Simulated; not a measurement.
# Calculated records

```xyz
5
Lattice="4.752 0.000 0.000 0.000 4.752 0.000 0.000 0.000 4.752" Properties=species:S:1:pos:R:3 pbc="T T T" subject="BaCrS3, from a guessed structure to a relaxed one" method="DFT, PBE, plane-wave PAW, files of the set soft_1, scalar-relativistic, ferromagnetic start, cell and ions relaxed at zero pressure; PAW set soft_1 (and 1 further level or step)" program="unnamed code" settings_of_one_run="cutoff 420 eV, 6×6×6 k-mesh, Fermi-Dirac occupations, smearing width 0.05 eV, collinear spin, PAW set soft 1, starting moments 0 3 0 0 0 μB" cost="2 runs, 19 s in all on 4 threads of Arm Neoverse V1, shared host (the runs of this entry)" notes="The run is spin-polarised, with a total moment of 2.24 μB a cell (absolute 2.96). Bands cross the Fermi level, so it is a metal or semimetal at this level. Spin-orbit coupling is left out, which can matter for elements this heavy." space_group_relaxed="Pm-3m" conventional_cell="a = 4.752, b = 4.752, c = 4.752 Å; α = 90.0°, β = 90.0°, γ = 90.0°" volume_per_atom="21.46 Å³ (guess 21.84)" total_moment="2.24 μB in the cell of 5 atoms"
Ba    0.000    0.000    0.000
Cr    2.376    2.376    2.376
S     2.376    2.376    0.000
S     2.376    0.000    2.376
S     0.000    2.376    2.376
```

[Logs are printed without paths, hosts, clocks, repeated set-up lines and the standing remarks that a program may print on its own settings, such as how far it seeks lower states.]

[Hosts, paths, dates, database ids (printed as entryN), source tags and the programs' standing remarks are cut or masked in the printed files.]
